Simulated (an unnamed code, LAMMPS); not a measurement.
# A frame of liquid 96GeO2-4CaO (mol %) from 2500 K, run at 300 K (71 atoms) in motion, part 3 of 3

Wanted: a short trajectory of a frame of liquid 96GeO2-4CaO (mol %) from 2500 K, run at 300 K (71 atoms) with its pair distributions.

unnamed code; Kohn-Sham DFT, LDA, PAW (set soft_2), plane waves.

The cell: 23 Ge, 1 Ca and 47 O. The starting topology of bonds comes from the classical model. The cell was made at 2500 K but the dynamics is set to 300 K: the trajectory isn't one at 2500 K. Only the Γ point is sampled, in a cell whose shortest periodic width is 10 Å.

So far, density (g/cm³): step 4 (local order late in the run) 3.67.

## 5. Single point at the last frame (continued)

Density of states as counts of states in windows of 1 eV (from the Fermi level), total and the larger projections:

```
from (eV)  to (eV)  total   O p  Ge p  Ge s
      -10       -9   10.0   5.6   0.5   3.0
       -9       -8   10.4   6.1   0.9   2.5
       -8       -7   11.7   7.4   1.4   2.0
       -7       -6   18.7  13.3   4.0   0.8
       -6       -5   29.0  21.5   6.5   0.3
       -5       -4   19.2  14.8   2.7   0.3
       -4       -3   39.0  33.0   3.3   0.4
       -3       -2   66.4  61.7   2.2   0.3
       -2       -1   59.0  56.9   0.8   0.1
       -1        0    9.6   9.1   0.2   0.0
        0        1    0.9   0.8   0.0   0.0
        1        2    2.0   0.4   0.1   1.0
        2        3    3.9   1.1   0.5   1.7
        3        4   10.7   2.6   1.6   4.4
        4        5   10.9   2.7   2.3   3.8
```

The curve was stored every 0.10 eV, coarse against its broadening of 0.08 eV, so these counts are rough.

With fixed occupations the program's Fermi level is the highest filled level; weight inside the gap is the broadening of levels at its edges.

Between -26 and -10 eV lie 338 more states.

The levels nearest the highest filled one (over half full), pooled over k-points and spins:

```
level less the highest filled one (eV)  occupation
                                 -1.03           2
                                -0.784           2
                                -0.775           2
                                -0.558           2
                                -0.324           2
                                     0           2
                                  1.37           0
                                  2.74           0
                                  2.90           0
                                  3.23           0
                                  3.34           0
                                  3.50           0
```

Valence density in the ac plane at fractional y = 0.412, with atoms of Ge and Ca and O within 0.2 Å of it. It is the smooth field of the valence electrons, not physical close to the nuclei.

Ten steps, logarithmic in the rise over the least value, from '0' (0 e/Å³) to '9' (28 e/Å³), each cell a mean:
```
00012225874221101256641000000
00012226995210000245531000000
00011123663100000022210011000
00111012333100000000000122210
23431012455310000000000134321
35653113565310000000000133321
46663102344221100000000011111
24542000112365311100000000011
22210000012699411000000000123
42000000001477310000000001355
52000000001233100000000001466
31000000001343200000000001244
10000000013566310000000000011
00011110013565310000000000000
00012210001343210000000000000
11112210000111100000000000122
21001100000000001000000001333
21000000000000012210000001343
10000000000000122220000001222
00000000000000122220000000000
00000000000000124421000000000
00000000000111148841000000000
00000000011222236642110000000
00001111222332212344421000000
```
Columns run along a (10.4 Å), rows up along c (10.4 Å). Atoms in or near the plane, at fractional coordinates: Ge at (0.30, 0.93), Ge at (0.44, 0.63), Ca at (0.07, 0.73), O at (0.96, 0.56), O at (0.32, 0.77), O at (0.42, 0.45), O at (0.67, 0.96).

Electrostatic potential energy in the ac plane at fractional y = 0.412, with atoms of Ge and Ca and O within 0.2 Å of it. With pseudopotentials it is smooth inside the atoms' cores, unlike the true potential.

Values in eV, 13 rows by 16 columns, each cell a mean:
```
 10   9   5 -10 -34 -31  -4   7   7   2 -29 -24   6   6   9  10
  7   5   5  -3 -22 -19   1   9  10  10   6   6   7   7   9   9
-13 -23  -6   5 -14 -29   1   8  10  11  11  11  10   1  -4   5
-29 -36 -18   5  -3 -18  -8  -7   4   9  11  11  11  10   7   3
 -3 -10   0   7   8  -3 -30 -34  -9   8  11  11  11  11   9   1
 -9   8   8   9   8   2 -16 -20  -1   8  10  11  11  11  -2 -34
  7  11  10  10   9   6 -19 -18   7   9  10  10  11  11   9  -3
  7   8   7   8   9   6 -21 -20   6   8   9  10  11  11  10   8
 -2   4   7   9  10   9   7   4   5   8  10  10  11  11   6  -1
  2   6   9  10  10   9   8   7   6   6   9  10  11  10   1  -9
  8   9  10  10  10  10   9   7   0  -7   3   8  10  10   9   8
 10  10  10   9   8   9   8   4 -21 -33 -16   5   9   9  10  10
 10  10   9   4  -7  -5  -1   1 -12 -23 -17  -2   8   9  10  10
```
Columns run along a (10.4 Å; values clipped at the 3rd and 97th percentile), rows up along c (10.4 Å). Atoms in or near the plane, at fractional coordinates: Ge at (0.30, 0.93), Ge at (0.44, 0.63), Ca at (0.07, 0.73), O at (0.96, 0.56), O at (0.32, 0.77), O at (0.42, 0.45), O at (0.67, 0.96).

Mean Löwdin charges: Ca +1.81, Ge +1.55, O -0.72 e (they miss 0.57 % of the electrons, so they add up to more than the cell's charge). The largest share in the top eV of filled states is O p (96 % of the projected weight), and in the lowest eV of empty states Ge s (53 % of the projected weight).

Local excerpt of 10 atoms (numbers count through the whole input) about O70, which has 3 bonded neighbours where the commonest count for O is 2; x, y, z are measured from there.

```
atom      x      y      z  distance (Å)  bonds  Löwdin charge (e)     Fx     Fy  Fz (eV/Å)
 O70   0.00   0.00   0.00          0.00      3              -0.77  -0.44   0.86       0.10
 Ge6  -0.13   1.67   0.63          1.79      4               1.52   0.43  -1.34      -0.95
Ge20  -1.30  -0.69  -1.19          1.89      4               1.47   0.43  -0.48       0.80
Ca24   0.46  -2.42   0.25          2.48      5               1.81   0.11   0.14       0.25
 O57  -1.61  -1.83   0.82          2.57      2              -0.84  -0.28  -0.09       0.19
 O40   1.15   1.54   1.93          2.73      2              -0.70  -0.84   0.43      -0.30
 O61  -0.22   2.61  -0.92          2.77      2              -0.72   0.91   0.55       2.53
 O49  -1.07   0.43  -2.53          2.78      2              -0.72  -0.10  -0.37      -0.72
 O28  -0.68  -2.24  -1.55          2.81      2              -0.87   0.11   0.24      -0.74
 O62  -2.82  -0.10  -0.57          2.88      2              -0.72  -0.70   0.37       0.12
```

The column of bonds counts only the pairs O-Ge within 2.17 Å, O-Ca within 2.83 Å; other neighbours, such as metal atoms beside each other in a compound, aren't counted, and periodic images can show an atom twice.

## 6. Summary of results

- mean temperature, second half: 560.7 K
- temperature swing, second half: 103.9 K
- free energy per atom: -1758.0141 eV/atom
- pressure: -3.418 GPa
- r.m.s. force component: 0.9658 eV/Å
- gap (highest filled to lowest empty level): 1.369 eV
- wall time of the 2 DFT runs: 29 min

In words: Over the second half of 217 fs the temperature averages 561 K, falling from about 665 to 456 K (means over the first and last quarter of that half). The mean temperature of 561 K lies well off the 300 K of the input, so the thermostat hasn't yet brought the run to equilibrium. The count of bonds goes from 98 in the first frame to 98 in the last, by one set of cutoffs: 4 pairs passed out of them and 4 came within. The run spans 0.22 ps, too short for its means to be equilibrium values. With the cutoffs above, all Ca atoms have 5, 96 % of Ge atoms have 4 and 91 % of O atoms have 2 bonded neighbours. 94 % of the oxygens bridge two formers (Ge) and 4 % are non-bridging; 2 % join three.

The highest filled and lowest empty levels differ by 1.37 eV (at Γ alone); a local or semilocal functional tends to put such gaps too low. In a disordered cell it changes from sample to sample and from frame to frame.

What to keep in mind: The network of bonds at the start is that of the classical potential that made the cell; in DFT 4 of its 98 bonded pairs passed out of the cutoffs and 4 came within them. The pressure of -3.4 GPa is that of one thermal frame at a volume set beforehand, without the kinetic term.

Wall times in the study that this comes from, which may hold more runs than are used here (CaGe23O47, 71 atoms), on shared hosts:

| program | run | level | k-mesh | cutoff | hardware | wall time |
| --- | --- | --- | --- | --- | --- | --- |
| unnamed code | dynamics of 217 steps | LDA | 1×1×1 | 420 eV | 4 threads of Arm Neoverse V1 | 29 min |
| unnamed code | SCF and DOS | LDA | 1×1×1 | 420 eV | 4 threads of Arm Neoverse V1 | 22 s |

[Logs are printed without paths, hosts, clocks, repeated set-up lines and the standing remarks that a program may print on its own settings, such as how far it seeks lower states.]

[Hosts, paths, dates, database ids (printed as entryN), source tags and the programs' standing remarks are cut or masked in the printed files.]
